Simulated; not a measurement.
# Relaxing random wurtzite alloy of AlN and GaN (72 atoms)

Wanted: the relaxed structure of random wurtzite alloy of AlN and GaN (72 atoms) and its electronic structure.

Program: an electronic-structure code. Level of theory: Kohn-Sham DFT, PBE, PAW (set soft_2), plane waves. Results are calculated unless marked as measured.

## (1) Set-up

The cell holds 72 atoms: 27 Al, 36 N and 9 Ga. Its edges and angles: a = 9.394 Å, b = 9.394 Å, c = 10.066 Å, α = 90.0°, β = 90.0°, γ = 120.0°. It derives from AlN (wurtzite) and GaN, repeated 3×3×2. Wurtzite AlN, 3 x 3 x 2 conventional cells, 9 of 36 Al sites given to Ga at random (x = 0.250), lattice by Vegard's rule (a = 3.131 Å, c = 5.033 Å); not relaxed, displaced by a Gaussian of 0.02 Å.

Coordinates:

```xyz
72
Lattice="9.3939 0.0000 0.0000 -4.6970 8.1354 0.0000 0.0000 0.0000 10.0656" Properties=species:S:1:pos:R:3 pbc="T T T"
Al    0.0067    0.0172    0.0108
N    -0.0149    1.8314    0.6042
Al   -0.0002    1.8074    2.4973
N     9.3558    0.0129    3.1050
Ga    0.0060    0.0132    5.0238
N    -0.0258    1.8261    5.6372
Al   -0.0129    1.8221    7.5211
N     0.0060    0.0386    8.1398
Al    7.8076    2.7367    0.0045
N    -1.6100    4.4928    0.6023
Al   -1.5839    4.5121    2.5012
N     7.8112    2.7218    3.1243
Ga   -1.5700    2.7480    4.9968
N    -1.5699    4.5133    5.6446
Al   -1.5901    4.4915    7.5484
N     7.8161    2.7252    8.1423
Al    6.2354    5.4097   10.0386
N    -3.1278    7.2208    0.5830
Al   -3.1504    7.2349    2.5551
N     6.2421    5.4065    3.1100
Al    6.2188    5.4010    5.0590
N    -3.1269    7.2297    5.6554
Al   -3.1050    7.2414    7.5398
N    -3.1323    5.4535    8.1203
Al    3.1630    0.0086    0.0056
N     3.1544    1.8120    0.5943
Al    3.1296    1.8475    2.4979
N    -1.5853    8.1257    3.1352
Al   -1.5534    8.1195    5.0537
N     3.1487    1.7843    5.6139
Al    3.1403    1.8061    7.5394
N     3.1163    0.0002    8.1703
Al    1.6013    2.7057   10.0595
N     1.5648    4.5418    0.6143
Al    1.5764    4.4932    2.5070
N     1.5594    2.7404    3.1467
Ga    1.5846    2.7304    5.0547
N     1.5849    4.5739    5.6296
Al    1.6055    4.5525    7.5683
N     1.5763    2.7312    8.1187
Al   -0.0345    5.4215   10.0540
N    -0.0010    7.2309    0.6502
Al   -0.0135    7.2091    2.5171
N    -0.0142    5.4224    3.1115
Al   -0.0045    5.4146    5.0355
N    -0.0304    7.2260    5.6487
Ga    0.0065    7.2539    7.5371
N     0.0200    5.4484    8.1417
Ga    6.2817    0.0281    0.0182
N     6.2763    1.8319    0.5681
Ga    6.2766    1.8095    2.4995
N     1.5900    8.1201    3.1355
Al    6.2560    0.0311    5.0595
N     6.2219    1.8374    5.6595
Al    6.3145    1.7943    7.5849
N     6.2635    0.0287    8.1515
Al    4.6895    2.7093   10.0478
N     4.6871    4.5209    0.6240
Al    4.6792    4.5027    2.5076
N     4.7101    2.7058    3.1037
Al    4.6849    2.7061    5.0005
N     4.7008    4.5412    5.6416
Al    4.6791    4.5141    7.5377
N     4.6874    2.6972    8.1644
Ga    3.1214    5.4221    0.0161
N     3.1342    7.2908    0.5980
Ga    3.1290    7.2115    2.5105
N     3.1502    5.4152    3.1145
Al    3.1594    5.3764    5.0619
N     3.1567    7.2249    5.5951
Ga    3.1221    7.2377    7.5364
N     3.1127    5.4155    8.1500
```

Before any run, some limits are plain. The host structure and its lattice constant were typed by rule, without a check against the phase diagram. The Brillouin zone is sampled at Γ only, in a cell whose shortest periodic width is 8 Å.

## (2) Single point at the start

The forces at the start show how far the geometry lies from a minimum of this functional.

Contents of input.yaml:

```yaml
crystal:
  lattice:
    - [9.3939, 0.0, 0.0]
    - [-4.69695, 8.13536, 0.0]
    - [0.0, 0.0, 10.0656]
  atoms:
    - { symbol: Al, position: [0.00177, 0.00212, 0.00107] }
    - { symbol: "N", position: [0.11097, 0.22512, 0.06003] }
    - { symbol: Al, position: [0.11106, 0.22216, 0.2481] }
    - { symbol: "N", position: [0.99674, 0.00159, 0.30848] }
    [... 62 atom lines left out ...]
    - { symbol: Ga, position: [0.77631, 0.88644, 0.24941] }
    - { symbol: "N", position: [0.66816, 0.66564, 0.30942] }
    - { symbol: Al, position: [0.66676, 0.66087, 0.50289] }
    - { symbol: "N", position: [0.78008, 0.88808, 0.55586] }
    - { symbol: Ga, position: [0.77718, 0.88966, 0.74873] }
    - { symbol: "N", position: [0.66419, 0.66568, 0.80969] }
kpoints:
  mp_grid: { grid: [1, 1, 1] }
hamiltonian:
  xc: pbe
scf:
  occupations: { method: gaussian, width: 0.05 }
output:
  forces: true
  stress: true
  populations: true
  dos:
    method: { smearing: { sigma: 0.1 } }
    de: 0.1
    projected: { site_lists: { Al: [Al], Ga: [Ga], "N": ["N"] } }
  eigenvalues: true
```

The run is started by

```console
$ dft run input.yaml --threads 4 --pin off --max-ram 8192MiB --backend cpu --events-out ev --progress --plain --runs-dir out
```

Numbers of over 12 decimals in the logs are rounded to 6 here.

Log:

```text
Engine: dft, aarch64-unknown-linux-gnu
Pseudopotentials: kind: paw
Pseudopotential: Al, paw, valence charge 3, recommended cutoff 420 eV (normal), Al.paw
Pseudopotential: N, paw, valence charge 5, recommended cutoff 420 eV (normal), N.paw
Pseudopotential: Ga, paw, valence charge 13, recommended cutoff 420 eV (normal), Ga.paw
[... 5 lines on functional and potentials left out ...]
Crystal: 72 atoms, lattice volume = 769.241 Å³
Basis set: ecut = 420 eV, 14937 PW (Γ), exchange–correlation on 128×128×144 points (8 copies of the dense FFT grid, shifted against one another)
Bands: 261, of which v1, the nominal top of the filled ones, is band 189 counted from 1 (188 counted from 0)
Symmetry: 1 space group operations
Space group: P1 (ITA 1), of the structure as read, at distance tolerance 9.2e-5 Å
k-points: 1
[... 7 lines on functional and potentials left out ...]
Initial density: superposition of atomic densities (neutral atoms: chi_scale 0, normalization atom), corrected by the library's trained network
Initial wavefunctions: pseudopotential atomic-orbital guess
Functional: x = pbe(κ = 0.804, μ = 0.219515), c = pbe(β = 0.066725)
SCF iter   1: F=—  HF=-62460.399416 eV  |F-HF|=—  |Δ(HF+E_count)|=         —  Δρ=4.32e-3  dr2=1.56e-1  ethr=1.77e-3  ⟨swp⟩=6.0  Hψ=1035  notcnv=0  defer=55
preconditioner: auto → Resta (q_TF=auto, 2.424 Å⁻¹)  ε∞=4.1  [insulator: Δε(μ)=3.512 eV  Ē_g=14.689 eV  σ=0.050 eV  W_gap=1.00  n_scr=198 (ndim 8)  ℏωp=26.0 eV  f_vac=0.000  D(μ)=0.00/eV (n_scr^D=0)  ε∞_Penn≈4.1]
SCF iter   2: F=—  HF=-62460.362231 eV  |F-HF|=—  |Δ(HF+E_count)|=   3.72e-2  Δρ=1.74e-3  dr2=1.67e-2  ethr=4.12e-5  ⟨swp⟩=2.0  Hψ=489  notcnv=0  defer=64
SCF iter   3: F=—  HF=-62460.362621 eV  |F-HF|=—  |Δ(HF+E_count)|=   3.90e-4  Δρ=8.21e-4  dr2=4.51e-3  ethr=4.41e-6  ⟨swp⟩=1.0  Hψ=193  notcnv=0  defer=64
SCF iter   4: F=—  HF=-62460.363260 eV  |F-HF|=—  |Δ(HF+E_count)|=   6.39e-4  Δρ=1.85e-4  dr2=2.16e-4  ethr=1.19e-6  ⟨swp⟩=3.0  Hψ=382  notcnv=0  defer=64
SCF iter   5: F=—  HF=-62460.363199 eV  |F-HF|=—  |Δ(HF+E_count)|=   6.08e-5  Δρ=8.08e-5  dr2=3.74e-5  ethr=5.71e-8  ⟨swp⟩=2.0  Hψ=382  notcnv=0  defer=64
SCF iter   6: F=—  HF=-62460.361019 eV  |F-HF|=—  |Δ(HF+E_count)|=   2.18e-3  Δρ=2.65e-5  dr2=5.06e-6  ethr=9.90e-9  ⟨swp⟩=2.0  Hψ=382  notcnv=0  defer=64
SCF iter   7: F=—  HF=-62460.361021 eV  |F-HF|=—  |Δ(HF+E_count)|=   1.55e-6  Δρ=8.70e-6  dr2=5.02e-7  ethr=1.34e-9  ⟨swp⟩=2.0  Hψ=445  notcnv=0  defer=68
SCF iter   8: F=-62460.361021 eV  HF=-62460.361021 eV  |F-HF|=4.88e-9  |Δ(HF+E_count)|=   2.18e-7  Δρ=2.13e-6  dr2=3.65e-8  ethr=2.65e-11  ⟨swp⟩=18.0  Hψ=1599  notcnv=0
SCF 1 converged in 8 iterations: F = -62460.361021 eV  dr2 = 3.65e-8
  greatest PAW one-centre occupation: 0.996 electrons in one spin orbital (limit 2), on the Ga atom at site 12 (counted from 0), in its partial waves of l = 2
SCF converged after 8 iterations
Free energy (F): -62460.361021 eV
Harris-Foulkes:  -62460.361021 eV  (|F-HF|=4.88e-9)
Internal energy: -62460.361021 eV  (E = F + TS)
E sigma→0 (E₀):  -62460.361021 eV
Fermi energy:    9.698150 eV
--- Per-component energies (eV) ---
  E_band       = 279.627544
  E_kinetic    = 6548.138869
  E_local      = -30639.105477  (includes V_loc(G=0)·N_el)
  E_nonlocal   = 5763.311470
  E_hartree    = 13650.022196
  E_xc         = -3911.113417
  E_vxc        = -4125.864540  (∫ρ·V_xc dr)
  E_paw        = -35154.514961  (= ΣΔE_a)
  E_vpaw       = -4566.898454  (= ΣTr[D̂ρ^β])
  E_aug_tail   = 0.002633  (compensation charges beyond the density's cutoff)
  E_ewald      = -18717.102334
  E_smearing   = -0.000000  (= −TS)
  E_closure    = -0.000000  (closes the sum)
  Σ components = -62460.361021   (vs F -62460.361021, Δ=0.00e0)
--- Forces (eV/Å), atoms counted from 1 ---
  atom   1  Al     0.24105200     0.01588786    -0.34185268
  atom   2  N      0.46291269     0.10745087    -0.23809943
  atom   3  Al    -0.15175192     0.21603415     0.45489858
  atom   4  N      1.52278700     0.58244395    -0.61219527
  atom   5  Ga     0.08867673    -0.00237408     0.04120471
  atom   6  N      0.45027046     0.13304732     0.64425459
  atom   7  Al     0.27727017     0.09711454     0.50272209
  atom   8  N      0.64132269    -0.00563419     0.42974960
  atom   9  Al     0.54439136    -0.41139434    -0.28383605
  atom  10  N      0.38722519     0.63665709    -0.32975364
  atom  11  Al    -0.01822083     0.35361600     0.39976978
  atom  12  N      1.23823725     0.38543338    -1.37465968
  atom  13  Ga    -0.41985844    -0.65688731     0.66731180
  atom  14  N     -0.10096784     1.32420986     0.24646618
[...]
atom  71  Ga     0.53983175     0.10605636    -0.16577215
  atom  72  N      0.82266888    -0.39744658    -0.44433685
  max |Σ_I F_I| component: 2.95e-4 eV/Å
--- Stress (GPa, compression-positive) ---
        5.300618       0.122376       0.205147
        0.122375       5.296883      -0.238345
        0.205144      -0.238350       4.234300
  P = ⅓ Tr σ = 4.9439 GPa (49.439 kbar)
--- Band table (eV) ---
  k-point 0: bands = ["-7.5593", "-6.9134", "-6.8832", "-6.7501", [... 245 levels ...], "17.4310", "17.4782", "17.5173", "17.6534", "17.6760", "17.7151", "17.7941", "17.8372", "17.8966", "17.9417", "18.1585", "18.4203"]
--- Löwdin populations: 72 sites ---
  site symbol       q [e]
     0     Al      1.8893
     1      N      6.0341
     2     Al      1.8771
[...]
71      N      5.9170
  spilling = 0.005538 (of n_electrons = 378.000000)
```

Run time: 9 s. Hardware: 4 threads of Arm Neoverse V2, shared host; peak memory 0.94 GiB; 33 s of CPU time.

The column dr2 measures how far the density is from self-consistency, as an energy; F and HF (Harris–Foulkes) agree once it is small.

Read from the output:

```
free energy                                      : -62460.3610 eV
free energy per atom                             : -867.5050 eV/atom
SCF cycles                                       : 8
pressure                                         : 4.944 GPa
r.m.s. force component                           : 0.5413 eV/Å
longest force                                    : 1.89 eV/Å
Fermi energy                                     : 9.698 eV
gap (highest filled to lowest empty level) : 3.487 eV
spilling of the projection                       : 0.005538
```

The r.m.s. force component of 0.54 eV/Å and the pressure of 4.9 GPa set the starting point.

Length of the force by element:

```
element  coordination  atoms  mean length of the force (eV/Å)  spread   least  most
     Al           all     27                            0.747   0.341   0.167  1.60
     Ga           all      9                            0.544   0.278  0.0978  1.03
      N           all     36                            0.975   0.455   0.300  1.89
```

## (3) Cell and atoms relaxed

Cell and atoms are freed together, to release stress as well as forces.

input.yaml, the sections that differ from step 2:

```yaml
output:
  forces: true
relax:
  f_tol: 0.05
  max_steps: 200
  cell: {}
# crystal, kpoints, hamiltonian, scf: as in step 2
```

Log:

```text
[...]
Crystal: 72 atoms, lattice volume = 769.241 Å³
Basis set: ecut = 420 eV, 14937 PW (Γ), exchange–correlation on 128×128×144 points (8 copies of the dense FFT grid, shifted against one another)
Bands: 261, of which v1, the nominal top of the filled ones, is band 189 counted from 1 (188 counted from 0)
Symmetry: 1 space group operations
[...]
k-points: 1
[...]
SCF iter   1: F=—  HF=-62460.399416 eV  |F-HF|=—  |Δ(HF+E_count)|=         —  Δρ=4.32e-3  dr2=1.56e-1  ethr=1.77e-3  ⟨swp⟩=6.0  Hψ=1035  notcnv=0  defer=55
[...]
SCF iter   8: F=-62460.361021 eV  HF=-62460.361021 eV  |F-HF|=4.90e-9  |Δ(HF+E_count)|=   2.18e-7  Δρ=2.13e-6  dr2=3.64e-8  ethr=2.65e-11  ⟨swp⟩=4.0  Hψ=751  notcnv=0
SCF 1 converged in 8 iterations: F = -62460.361021 eV  dr2 = 3.64e-8
[...]
relax step   1: F+E_penalty+E_count = -62460.36102106 eV  Δ(F+E_penalty+E_count) = +0.000e0 eV  max|allowed force component| = 1.577e0 eV/Å  Δτ_max = 0.0000 Å  P = +4.944 GPa  Ω = 769.241 Å³  (8 SCF iters, dr2 threshold 1.00e-7 eV, accepted)
[...]
relax step   2: F+E_penalty+E_count = -62461.57685606 eV  Δ(F+E_penalty+E_count) = -1.216e0 eV  max|allowed force component| = 7.414e-1 eV/Å  Δτ_max = 0.0586 Å  P = +1.904 GPa  Ω = 778.974 Å³  energy of the carried Pulay correction = -3.268e-2 eV  (6 SCF iters, dr2 threshold 7.20e-6 eV, accepted)
[...]
relax step   3: F+E_penalty+E_count = -62461.93591559 eV  Δ(F+E_penalty+E_count) = -3.591e-1 eV  max|allowed force component| = 1.027e-1 eV/Å  Δτ_max = 0.0437 Å  P = -0.020 GPa  Ω = 785.852 Å³  energy of the carried Pulay correction = -5.553e-2 eV  (6 SCF iters, dr2 threshold 7.20e-6 eV, accepted)
[...]
relax step   4: F+E_penalty+E_count = -62461.94043258 eV  Δ(F+E_penalty+E_count) = -4.517e-3 eV  max|allowed force component| = 9.554e-3 eV/Å  Δτ_max = 0.0078 Å  P = -0.005 GPa  Ω = 785.771 Å³  energy of the carried Pulay correction = -5.526e-2 eV  (6 SCF iters, dr2 threshold 6.59e-7 eV, accepted)
relax step   5: F+E_penalty+E_count = -62462.01645369 eV  Δ(F+E_penalty+E_count) = -7.602e-2 eV  max|allowed force component| = 9.575e-3 eV/Å  Δτ_max = 0.0000 Å  P = +0.120 GPa  Ω = 785.771 Å³  stress off target by 1.31e-1 GPa  SCF on the basis re-selected at this cell (its energy is not comparable with the rows above)  (6 SCF iters)
[...]
relax step   6: F+E_penalty+E_count = -62462.01507430 eV  Δ(F+E_penalty+E_count) = +1.379e-3 eV  max|allowed force component| = 1.497e-3 eV/Å  Δτ_max = 0.0007 Å  P = -0.005 GPa  Ω = 786.282 Å³  energy of the carried Pulay correction = -1.606e-3 eV  (6 SCF iters, dr2 threshold 4.26e-8 eV, accepted)
[...]
relax step   7: F+E_penalty+E_count = -62462.01507417 eV  Δ(F+E_penalty+E_count) = +1.313e-7 eV  max|allowed force component| = 1.494e-3 eV/Å  Δτ_max = 0.0000 Å  P = -0.004 GPa  Ω = 786.282 Å³  stress off target by 5.92e-3 GPa  SCF on the basis re-selected at this cell (its energy is not comparable with the rows above)  (5 SCF iters)
basis re-selected at this cell: Δ(F+E_penalty+E_count) = +1.313e-7 eV, ΔP = +0.001 GPa vs the last step (what re-selecting the basis moved, of the pressure what is left beyond the Pulay correction that the steps carried, after the strain that the cell walked since its last selection, [...]
SCF converged after 5 iterations
Free energy (F): -62462.015074 eV
[...]
Internal energy: -62462.015074 eV  (E = F + TS)
E sigma→0 (E₀):  -62462.015074 eV
Fermi energy:    9.317250 eV
[...]
--- Forces (eV/Å), atoms counted from 1 ---
  atom   1  Al    -0.00027038    -0.00061115    -0.00008048
  atom   2  N      0.00043043     0.00059163     0.00089367
  atom   3  Al    -0.00068584    -0.00044360    -0.00073024
  atom   4  N      0.00090451     0.00017219    -0.00055635
  atom   5  Ga     0.00047490     0.00073370     0.00081352
  atom   6  N      0.00033072     0.00016304     0.00051935
  atom   7  Al     0.00014309    -0.00051306    -0.00064355
  atom   8  N      0.00017740     0.00038631     0.00001895
  atom   9  Al    -0.00000644    -0.00015218    -0.00042700
  atom  10  N      0.00012146     0.00008829     0.00064009
  atom  11  Al    -0.00026124    -0.00015848    -0.00064003
  atom  12  N      0.00022485     0.00048096    -0.00063983
  atom  13  Ga     0.00049826     0.00073387     0.00081978
  atom  14  N      0.00024677     0.00050500     0.00063604
[...]
atom  71  Ga    -0.00022933     0.00010517     0.00097127
  atom  72  N      0.00014483    -0.00049275     0.00043861
  max |Σ_I F_I| component: 5.79e-5 eV/Å
--- Stress (GPa, compression-positive) ---
       -0.004267      -0.000897       0.000564
       -0.000893      -0.003688       0.000463
        0.000564       0.000458      -0.005399
  P = ⅓ Tr σ = -0.0045 GPa (-0.045 kbar)
--- Relaxed structure (5 steps of the walk, 5 accepted, 2 SCFs on fresh bases) ---
  F+E_penalty+E_count = -62462.01507417 eV   max|allowed force component| = 1.494e-3 eV/Å   (the final SCF, on the basis selected at the relaxed cell)
  cell:  # Å, volume = 786.2823 Å³
    - [9.479245, -0.000910943, 7.700434864577838e-5]
    - [-4.740411, 8.209486, -0.00048353]
    - [8.251045590531588e-5, -0.000550618, 10.104456]
  atoms:
    - { symbol: Al, position: [0.00276761, 0.0011752, 0.000419496] }
    - { symbol: N, position: [0.111312, 0.223159, 0.056665] }
    - { symbol: Al, position: [0.112899, 0.223853, 0.246509] }
    - { symbol: N, position: [1.006940, 0.00420641, 0.304467] }
[...]
- { symbol: N, position: [0.664050, 0.661047, 0.804554] }
```

Run time: 38 s. Hardware: 4 threads; peak memory 0.95 GiB.

The steps of the relaxation:

```
step  energy less that of the first step (eV)  largest force component (eV/Å)  pressure (GPa)  volume (Å³)
   1                                   0.0000                          1.5771            4.94       769.24
   2                                  -1.2158                          0.7414            1.90       778.97
   3                                  -1.5749                          0.1027           -0.02       785.85
   4                                  -1.5794                          0.0096           -0.01       785.77
  5*                                  -1.6554                          0.0096            0.12       785.77
   6                                  -1.6541                          0.0015           -0.01       786.28
  7*                                  -1.6541                          0.0015            0.00       786.28
```

Relaxation steps marked * repeat the geometry before them on a plane-wave basis chosen anew for their cell, so energy and pressure can jump there.

```
     cell as run  before   after  change
           a (Å)   9.394   9.479  +0.9 %
           b (Å)   9.394   9.480  +0.9 %
           c (Å)  10.066  10.104  +0.4 %
volume (Å³/atom)   10.68   10.92  +2.2 %
```

The atoms that moved most (Å, as changes of fractional coordinates times the final cell):

```
atom      dx      dy      dz  length
 N36   0.003  -0.029  -0.092   0.097
  N4   0.084   0.022  -0.041   0.096
 N46   0.021   0.007  -0.087   0.090
 N60  -0.061   0.030   0.043   0.080
 N12   0.060   0.019  -0.051   0.080
Al55  -0.058   0.043  -0.031   0.078
 Al7   0.018  -0.001   0.075   0.077
 N48  -0.021  -0.063   0.035   0.075
```

The relaxation changed the energy by -23.0 meV/atom, and atoms moved by 0.049 Å r.m.s., 0.097 Å at most.

(Continued in part 2 of 3.)

[Logs are printed without paths, hosts, clocks, repeated set-up lines and the standing remarks that a program may print on its own settings, such as how far it seeks lower states.]

[Hosts, paths, dates, database ids (printed as entryN), source tags and the programs' standing remarks are cut or masked in the printed files.]
